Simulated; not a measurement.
# Zr2Ti in the C11b ordering: lattice stability ahead of a resistivity run

The plan: relax Zr2Ti in the C11b ordering, check its phonons, and, if the lattice is stable, compute its Eliashberg function and ρ(T).

Calculated with an electronic-structure code; DFT PBE, scalar-relativistic, plane waves, PAW.

The structure was built from a prototype and need not be the compound's stable phase.

## Step 1: Set-up

It takes space group I4/mmm (No. 139, tetragonal). Conventional cell: a = 3.497 Å, b = 3.497 Å, c = 10.491 Å, α = 90.00°, β = 90.00°, γ = 90.00°. Nearest to Ti lie 8 Zr at 3.03 Å. Nearest to Zr lie 4 Zr at 3.03 Å and 4 Ti at 3.03 Å. Farther neighbours are not listed.

## Step 2: Rough relaxation

The start is far from rest, so a relaxation with loose thresholds does the first part.

Contents of input.yaml:

```yaml
crystal:
  lattice:
    - [3.49691, 0.0, 0.0]
    - [0.0, 3.49691, 0.0]
    - [1.74846, 1.74846, 5.24537]
  atoms:
    - { symbol: Ti, position: [0.0, 0.0, 0.0] }
    - { symbol: Zr, position: [0.66666667, 0.66666667, 0.66666667] }
    - { symbol: Zr, position: [0.33333333, 0.33333333, 0.33333333] }
kpoints:
  mp_grid: { grid: [6, 6, 6] }
hamiltonian:
  xc: pbe
scf:
  occupations: { method: gaussian, width: 0.1 }
output:
  forces: true
  stress: true
  eigenvalues: true
relax:
  adjacent_minimum: "off"
  f_tol: 0.05
  max_steps: 80
  cell: { stress_tol: 0.5 }
```

Launch:

```bash
> dft run input.yaml --threads 4 --pin off --max-ram 8192MiB --backend cpu --events-out ev --progress --plain --runs-dir out
```

Numbers of over 12 decimals in the logs are rounded to 6 here.

Output:

```text
The last accepted step is kept in <dir> (removed where the run ends without a failure and the disk answers)
Engine: dft, aarch64-unknown-linux-gnu
Pseudopotentials: kind: paw
Pseudopotential: Ti, paw, valence charge 12, recommended cutoff 420 eV (normal), Ti.paw
Pseudopotential: Zr, paw, valence charge 12, recommended cutoff 420 eV (normal), Zr.paw
Functional definition: PBE
  parameter kappa = 0.804
  parameter beta = 0.066725
  exchange = pbe_x(kappa = kappa, mu = beta*pi^2/3)
  correlation = pbe_c(beta = beta)
Crystal: 3 atoms, lattice volume = 64.142 Å³
Basis set: ecut = 420 eV, 1265 PW (Γ), exchange–correlation on 48×48×80 points (8 copies of the dense FFT grid, shifted against one another)
Bands: 22, of which v1, the nominal top of the filled ones, is band 18 counted from 1 (17 counted from 0)
Symmetry: 16 space group operations
Space group: I4/mmm (ITA 139), of the structure as read, at distance tolerance 4.0e-5 Å
k-points: 30 of 216
Non-local potential: Ti, projectors of the file, l = 0: 3, l = 1: 2, l = 2: 3, l = 3: 1
Non-local potential: Zr, projectors of the file, l = 0: 3, l = 1: 2, l = 2: 2, l = 3: 2
PAW form: soft (Blöchl's): semilocal exchange-correlation on the pseudo side does not see the compensation charge
PAW one-centre angular grid: Ti, 590 points (default); XC on 64 Gauss nodes
PAW one-centre angular grid: Zr, 590 points (default); XC on 64 Gauss nodes
Initial density: superposition of atomic densities (neutral atoms: chi_scale 0, normalization atom), corrected by the library's trained network
Initial wavefunctions: pseudopotential atomic-orbital guess
Functional: x = pbe(κ = 0.804, μ = 0.219515), c = pbe(β = 0.066725)
SCF iter   1: F=—  HF=-10866.986803 eV  |F-HF|=—  |Δ(HF+E_count)|=         —  Δρ=4.28e-3  dr2=3.62e-2  ethr=1.77e-3  ⟨swp⟩=4.1  Hψ=2350  notcnv=0
preconditioner: auto → Kerker (q_TF=auto, 2.478 Å⁻¹)  [metal: Δε(μ)=0.037 eV  Ē_g=2.389 eV  σ=0.100 eV  W_gap=0.21  n_scr=12 (ndim 8)  ℏωp=16.1 eV  f_vac=0.000  D(μ)=5.19/eV (n_scr^D=62)]
SCF iter   2: F=—  HF=-10866.984072 eV  |F-HF|=—  |Δ(HF+E_count)|=   2.73e-3  Δρ=1.69e-3  dr2=5.07e-3  ethr=1.01e-4  ⟨swp⟩=1.0  Hψ=900  notcnv=0
SCF iter   3: F=—  HF=-10866.983512 eV  |F-HF|=—  |Δ(HF+E_count)|=   5.60e-4  Δρ=4.63e-4  dr2=1.98e-4  ethr=1.41e-5  ⟨swp⟩=2.3  Hψ=913  notcnv=0
SCF iter   4: F=—  HF=-10866.983480 eV  |F-HF|=—  |Δ(HF+E_count)|=   3.26e-5  Δρ=7.97e-5  dr2=5.64e-6  ethr=5.50e-7  ⟨swp⟩=2.1  Hψ=846  notcnv=0
SCF iter   5: F=—  HF=-10866.983430 eV  |F-HF|=—  |Δ(HF+E_count)|=   4.97e-5  Δρ=1.57e-5  dr2=1.29e-7  ethr=1.57e-8  ⟨swp⟩=2.1  Hψ=1085  notcnv=0
SCF iter   6: F=-10866.983430 eV  HF=-10866.983430 eV  |F-HF|=1.86e-9  |Δ(HF+E_count)|=   1.80e-8  Δρ=3.15e-6  dr2=5.84e-9  ethr=2.78e-10  ⟨swp⟩=4.5  Hψ=2144  notcnv=0
SCF 1 converged in 6 iterations: F = -10866.983430 eV  dr2 = 5.84e-9
  greatest PAW one-centre occupation: 0.999 electrons in one spin orbital (limit 2), on the Ti atom at site 0 (counted from 0), in its partial waves of l = 0
relax step   1: F+E_penalty+E_count = -10866.98342994 eV  Δ(F+E_penalty+E_count) = +0.000e0 eV  max|allowed force component| = 7.301e-1 eV/Å  Δτ_max = 0.0000 Å  P = -1.762 GPa  Ω = 64.142 Å³  (6 SCF iters, dr2 threshold 1.00e-7 eV, accepted)
Crystal: 3 atoms, lattice volume = 61.568 Å³
Basis set: ecut = 420 eV, 1201 PW (Γ), exchange–correlation on 48×48×80 points (8 copies of the dense FFT grid, shifted against one another)
Initial density: handed on by an earlier stage of this run
Initial wavefunctions: those handed on with the density
SCF iter   1: F=—  HF=-10867.437776 eV  |F-HF|=—  |Δ(HF+E_count)|=         —  Δρ=5.64e-2  dr2=6.34e0  ethr=3.10e-3  ⟨swp⟩=6.6  Hψ=3267  notcnv=0
preconditioner: auto → Kerker (q_TF=auto, 2.495 Å⁻¹)  [metal: Δε(μ)=0.040 eV  Ē_g=2.563 eV  σ=0.100 eV  W_gap=0.22  n_scr=12 (ndim 8)  ℏωp=16.4 eV  f_vac=0.000  D(μ)=4.59/eV (n_scr^D=52)]
SCF iter   2: F=—  HF=-10867.048454 eV  |F-HF|=—  |Δ(HF+E_count)|=   3.89e-1  Δρ=1.50e-2  dr2=6.11e-1  ethr=3.10e-3  ⟨swp⟩=2.1  Hψ=1012  notcnv=0
SCF iter   3: F=—  HF=-10866.991163 eV  |F-HF|=—  |Δ(HF+E_count)|=   5.73e-2  Δρ=2.97e-3  dr2=1.95e-2  ethr=1.70e-3  ⟨swp⟩=1.7  Hψ=722  notcnv=0  defer=1
SCF iter   4: F=—  HF=-10866.988070 eV  |F-HF|=—  |Δ(HF+E_count)|=   3.09e-3  Δρ=9.51e-4  dr2=7.45e-4  ethr=5.40e-5  ⟨swp⟩=2.0  Hψ=792  notcnv=0  defer=1
SCF iter   5: F=—  HF=-10866.987986 eV  |F-HF|=—  |Δ(HF+E_count)|=   8.42e-5  Δρ=1.82e-4  dr2=2.85e-5  ethr=2.07e-6  ⟨swp⟩=2.0  Hψ=753  notcnv=0  defer=1
SCF iter   6: F=—  HF=-10866.987942 eV  |F-HF|=—  |Δ(HF+E_count)|=   4.39e-5  Δρ=3.33e-5  dr2=5.87e-7  ethr=7.90e-8  ⟨swp⟩=2.0  Hψ=754  notcnv=0  defer=1
SCF iter   7: F=-10866.987942 eV  HF=-10866.987942 eV  |F-HF|=4.21e-8  |Δ(HF+E_count)|=   7.27e-8  Δρ=8.39e-6  dr2=5.56e-8  ethr=8.33e-10  ⟨swp⟩=5.5  Hψ=2913  notcnv=0
SCF 2 converged in 7 iterations: F = -10866.987942 eV  dr2 = 5.56e-8
relax step   2: F+E_penalty+E_count = -10866.98794164 eV  Δ(F+E_penalty+E_count) = -4.512e-3 eV  max|allowed force component| = 8.187e-1 eV/Å  Δτ_max = 0.1649 Å  P = +3.158 GPa  Ω = 61.568 Å³  energy of the carried Pulay correction = +2.662e-4 eV  (7 SCF iters, dr2 threshold 3.00e-7 eV, accepted)
Crystal: 3 atoms, lattice volume = 63.371 Å³
Basis set: ecut = 420 eV, 1225 PW (Γ), exchange–correlation on 48×48×80 points (8 copies of the dense FFT grid, shifted against one another)
SCF iter   1: F=—  HF=-10867.169901 eV  |F-HF|=—  |Δ(HF+E_count)|=         —  Δρ=2.28e-2  dr2=1.18e0  ethr=3.10e-3  ⟨swp⟩=6.8  Hψ=2909  notcnv=0
preconditioner: auto → Kerker (q_TF=auto, 2.483 Å⁻¹)  [metal: Δε(μ)=0.036 eV  Ē_g=2.501 eV  σ=0.100 eV  W_gap=0.20  n_scr=12 (ndim 8)  ℏωp=16.2 eV  f_vac=0.000  D(μ)=3.72/eV (n_scr^D=32)]
SCF iter   2: F=—  HF=-10867.077477 eV  |F-HF|=—  |Δ(HF+E_count)|=   9.24e-2  Δρ=6.62e-3  dr2=1.39e-1  ethr=3.10e-3  ⟨swp⟩=2.1  Hψ=975  notcnv=0  defer=2
SCF iter   3: F=—  HF=-10867.061580 eV  |F-HF|=—  |Δ(HF+E_count)|=   1.59e-2  Δρ=2.12e-3  dr2=5.23e-3  ethr=3.85e-4  ⟨swp⟩=2.0  Hψ=709  notcnv=0  defer=4
SCF iter   4: F=—  HF=-10867.060423 eV  |F-HF|=—  |Δ(HF+E_count)|=   1.16e-3  Δρ=4.74e-4  dr2=3.90e-4  ethr=1.45e-5  ⟨swp⟩=2.2  Hψ=903  notcnv=0  defer=4
SCF iter   5: F=—  HF=-10867.060394 eV  |F-HF|=—  |Δ(HF+E_count)|=   2.88e-5  Δρ=1.17e-4  dr2=1.60e-5  ethr=1.08e-6  ⟨swp⟩=2.0  Hψ=760  notcnv=0  defer=4
SCF iter   6: F=—  HF=-10867.060348 eV  |F-HF|=—  |Δ(HF+E_count)|=   4.61e-5  Δρ=2.88e-5  dr2=9.80e-7  ethr=4.45e-8  ⟨swp⟩=2.0  Hψ=777  notcnv=0  defer=5
SCF iter   7: F=-10867.060348 eV  HF=-10867.060348 eV  |F-HF|=1.11e-8  |Δ(HF+E_count)|=   7.64e-8  Δρ=4.84e-6  dr2=1.95e-8  ethr=8.33e-10  ⟨swp⟩=5.5  Hψ=2605  notcnv=0
SCF 3 converged in 7 iterations: F = -10867.060348 eV  dr2 = 1.95e-8
relax step   3: F+E_penalty+E_count = -10867.06034769 eV  Δ(F+E_penalty+E_count) = -7.241e-2 eV  max|allowed force component| = 7.361e-2 eV/Å  Δτ_max = 0.0835 Å  P = -0.620 GPa  Ω = 63.371 Å³  energy of the carried Pulay correction = +7.863e-5 eV  (7 SCF iters, dr2 threshold 3.00e-7 eV, accepted)
[...]
relax step   4: F+E_penalty+E_count = -10867.06143682 eV  Δ(F+E_penalty+E_count) = -1.089e-3 eV  max|allowed force component| = 5.357e-2 eV/Å  Δτ_max = 0.0012 Å  P = +0.092 GPa  Ω = 62.912 Å³  energy of the carried Pulay correction = +1.259e-4 eV  (6 SCF iters, dr2 threshold 3.00e-7 eV, accepted)
[...]
relax step   5: F+E_penalty+E_count = -10867.06175879 eV  Δ(F+E_penalty+E_count) = -3.220e-4 eV  max|allowed force component| = 1.453e-3 eV/Å  Δτ_max = 0.0061 Å  P = -0.017 GPa  Ω = 63.009 Å³  energy of the carried Pulay correction = +1.158e-4 eV  (6 SCF iters, dr2 threshold 1.79e-7 eV, accepted)
Initial wavefunctions: pseudopotential atomic-orbital guess (no wavefunctions were taken with the density)
iter 1 solved again at ethr=1.01e-8 eV; its pass at ethr=3.10e-3 eV (dr2=3.64e-6 eV) is discarded
SCF iter   1: F=—  HF=-10867.061686 eV  |F-HF|=—  |Δ(HF+E_count)|=         —  Δρ=4.01e-5  dr2=6.95e-8  ethr=1.01e-8  ⟨swp⟩=3.1  Hψ=4478  notcnv=0
preconditioner: auto → Kerker (q_TF=auto, 2.485 Å⁻¹)  [metal: Δε(μ)=0.018 eV  Ē_g=2.477 eV  σ=0.100 eV  W_gap=0.10  n_scr=12 (ndim 8)  ℏωp=16.2 eV  f_vac=0.000  D(μ)=3.74/eV (n_scr^D=32)]
SCF iter   2: F=—  HF=-10867.061645 eV  |F-HF|=—  |Δ(HF+E_count)|=   4.08e-5  Δρ=2.06e-5  dr2=1.80e-8  ethr=1.93e-10  ⟨swp⟩=2.5  Hψ=1152  notcnv=0
iter 3 did not close the SCF: its close was put off for the readings that it lacked (scf_convergence_deferred on its scf_iter line)
SCF iter   3: F=-10867.061646 eV  HF=-10867.061646 eV  |F-HF|=2.95e-10  |Δ(HF+E_count)|=   3.98e-7  Δρ=1.07e-6  dr2=3.21e-10  ethr=4.99e-11  ⟨swp⟩=2.0  Hψ=1086  notcnv=0
iter 4 did not close the SCF: its close was put off for the readings that it lacked (scf_convergence_deferred on its scf_iter line)
SCF iter   4: F=-10867.061646 eV  HF=-10867.061646 eV  |F-HF|=1.09e-11  |Δ(HF+E_count)|=  4.55e-10  Δρ=2.54e-7  dr2=1.56e-11  ethr=1.00e-12  ⟨swp⟩=2.1  Hψ=821  notcnv=0
iter 5 did not close the SCF: its close was put off for the readings that it lacked (scf_convergence_deferred on its scf_iter line)
SCF iter   5: F=-10867.061646 eV  HF=-10867.061646 eV  |F-HF|=3.64e-12  |Δ(HF+E_count)|=  1.64e-11  Δρ=4.41e-8  dr2=1.30e-12  ethr=1.00e-12  ⟨swp⟩=1.0  Hψ=660  notcnv=0
iter 6 did not close the SCF: its close was put off for the readings that it lacked (scf_convergence_deferred on its scf_iter line)
SCF iter   6: F=-10867.061646 eV  HF=-10867.061646 eV  |F-HF|=1.82e-12  |Δ(HF+E_count)|=  1.82e-12  Δρ=9.83e-9  dr2=7.05e-14  ethr=1.00e-12  ⟨swp⟩=1.0  Hψ=660  notcnv=0
SCF iter   7: F=-10867.061646 eV  HF=-10867.061646 eV  |F-HF|=3.64e-12  |Δ(HF+E_count)|=    0.00e0  Δρ=2.23e-9  dr2=3.75e-15  ethr=1.00e-12  ⟨swp⟩=1.0  Hψ=1440  notcnv=0
SCF 6 converged in 7 iterations: F = -10867.061646 eV  dr2 = 3.75e-15
relax step   6: F+E_penalty+E_count = -10867.06164555 eV  Δ(F+E_penalty+E_count) = +1.132e-4 eV  max|allowed force component| = 1.424e-3 eV/Å  Δτ_max = 0.0000 Å  P = -0.016 GPa  Ω = 63.009 Å³  stress off target by 2.07e-2 GPa  SCF on the basis re-selected at this cell (its energy is not comparable with the rows above)  (7 SCF iters)
basis re-selected at this cell: Δ(F+E_penalty+E_count) = +1.132e-4 eV, ΔP = +0.001 GPa vs the last step (what re-selecting the basis moved, of the pressure what is left beyond the Pulay correction that the steps carried, after the strain that the cell walked since its last selection, with what the two solves' SCF thresholds leave and, on support functions, any second-order correction that the steps lacked; it is no m [...]
SCF converged after 7 iterations
Free energy (F): -10867.061646 eV
Harris-Foulkes:  -10867.061646 eV  (|F-HF|=3.64e-12)
Internal energy: -10867.042957 eV  (E = F + TS)
E sigma→0 (E₀):  -10867.052301 eV
Entropy (-TS):   -0.018689 eV (-6.230 meV/atom)
Fermi energy:    13.796098 eV
--- Per-component energies (eV) ---
  E_band       = -339.426827
  E_kinetic    = 939.162601
  E_local      = -2084.643345  (includes V_loc(G=0)·N_el)
  E_nonlocal   = 170.421749
  E_hartree    = 735.938851
  E_xc         = -420.571461
  E_vxc        = -503.555962  (∫ρ·V_xc dr)
  E_paw        = -6956.333086  (= ΣΔE_a)
  E_vpaw       = -332.689748  (= ΣTr[D̂ρ^β])
  E_aug_tail   = 0.000177  (compensation charges beyond the density's cutoff)
  E_ewald      = -3251.018442
  E_smearing   = -0.018689  (= −TS)
  E_closure    = 0.000000  (closes the sum)
  Σ components = -10867.061646   (vs F -10867.061646, Δ=0.00e0)
--- Forces (eV/Å), atoms counted from 1 ---
  atom   1  Ti    -0.00000000    -0.00000000     0.00000000
  atom   2  Zr    -0.00000000    -0.00000000    -0.00142364
  atom   3  Zr     0.00000000     0.00000000     0.00142364
  max |Σ_I F_I| component: 1.73e-18 eV/Å
--- Stress (GPa, compression-positive) ---
       -0.020713       0.000000       0.000000
        0.000000      -0.020713       0.000000
        0.000000       0.000000      -0.007863
  P = ⅓ Tr σ = -0.0164 GPa (-0.164 kbar)
--- Band table (eV; the first three rows and the last of 30) ---
  k-point 0: bands = [... 14 lower, 12.3861, 12.4178, 12.5478, 14.6129, 14.8817, 14.8817, 15.9697, 15.9697]
  k-point 1: bands = [... 14 lower, 11.8038, 12.2596, 13.2030, 14.6854, 14.8427, 14.8427, 15.3435, 15.3435]
  k-point 2: bands = [... 14 lower, 11.4361, 11.6686, 14.1581, 14.7673, 14.7673, 14.8676, 14.9066, 14.9066]
  k-point 29: bands = [... 14 lower, 12.6264, 12.9446, 13.2995, 13.5474, 13.5788, 14.3980, 14.9705, 16.2680]
--- Relaxed structure (5 steps of the walk, 5 accepted, 1 SCFs on fresh bases) ---
  F+E_penalty+E_count = -10867.06164555 eV   max|allowed force component| = 1.424e-3 eV/Å   (the final SCF, on the basis selected at the relaxed cell)
  cell:  # Å, volume = 63.0093 Å³
    - [3.505416, -3.981408948846825e-13, -1.670719141879804e-6]
    - [-3.9814089488408034e-13, 3.505416, -1.6707191418785418e-6]
    - [1.752710, 1.752710, 5.127729]
  atoms:
    - { symbol: Ti, position: [0, 0, 1.102383928423736e-19] }
    - { symbol: Zr, position: [0.658211, 0.658211, 0.683579] }
    - { symbol: Zr, position: [0.341789, 0.341789, 0.316421] }
```

It took 4 s on 4 threads of Arm Neoverse V2, shared host; peak memory 0.4 GiB; 14 s of CPU time.

Step by step:

| step | energy less that of the first step (eV) | largest force component (eV/Å) | pressure (GPa) | volume (Å³) |
| --- | --- | --- | --- | --- |
| 1 | 0.0000 | 0.7301 | -1.76 | 64.14 |
| 2 | -0.0045 | 0.8187 | 3.16 | 61.57 |
| 3 | -0.0769 | 0.0736 | -0.62 | 63.37 |
| 4 | -0.0780 | 0.0536 | 0.09 | 62.91 |
| 5 | -0.0783 | 0.0015 | -0.02 | 63.01 |
| 6* | -0.0782 | 0.0014 | -0.02 | 63.01 |

Relaxation steps marked * repeat the geometry before them on a plane-wave basis chosen anew for their cell, so energy and pressure can jump there.

Forces are held to the 16 operations that the run works with; a distortion that breaks them can't arise in this run.

| conventional cell, symmetrised | before | after | change |
| --- | --- | --- | --- |
| a (Å) | 3.497 | 3.505 | +0.2 % |
| b (Å) | 3.497 | 3.505 | +0.2 % |
| c (Å) | 10.491 | 10.255 | -2.2 % |
| volume (Å³/atom) | 21.38 | 21.00 | -1.8 % |

The atoms that moved most (Å, as changes of fractional coordinates times the final cell):

| atom | dx | dy | dz | length |
| --- | --- | --- | --- | --- |
| Zr2 | 0.000 | 0.000 | 0.087 | 0.087 |
| Zr3 | 0.000 | 0.000 | -0.087 | 0.087 |

Final coordinates:

```cif
data_structure
_symmetry_space_group_name_H-M 'P 1'
_symmetry_Int_Tables_number 1
_cell_length_a 3.5054
_cell_length_b 3.5054
_cell_length_c 5.6954
_cell_angle_alpha 72.077
_cell_angle_beta 72.077
_cell_angle_gamma 90.000
_cell_volume 63.01
loop_
_atom_site_label
_atom_site_type_symbol
_atom_site_fract_x
_atom_site_fract_y
_atom_site_fract_z
_atom_site_occupancy
Ti1 Ti 0.00000 0.00000 0.00000 1
Zr2 Zr 0.65821 0.65821 0.68358 1
Zr3 Zr 0.34179 0.34179 0.31642 1
```

Numbers from this step:

```
pressure          : -0.01643 GPa
volume per atom   : 21.00 Å³
metallic on mesh  : yes
gap on the k-mesh : 0 eV
```

The largest force is now 0.0014 eV/Å and the largest stress component 0.021 GPa.

(Continued in part 2 of 4.)

[Logs are printed without paths, hosts, clocks, repeated set-up lines and the standing remarks that a program may print on its own settings, such as how far it seeks lower states.]

[Hosts, paths, dates, database ids (printed as entryN), source tags and the programs' standing remarks are cut or masked in the printed files.]
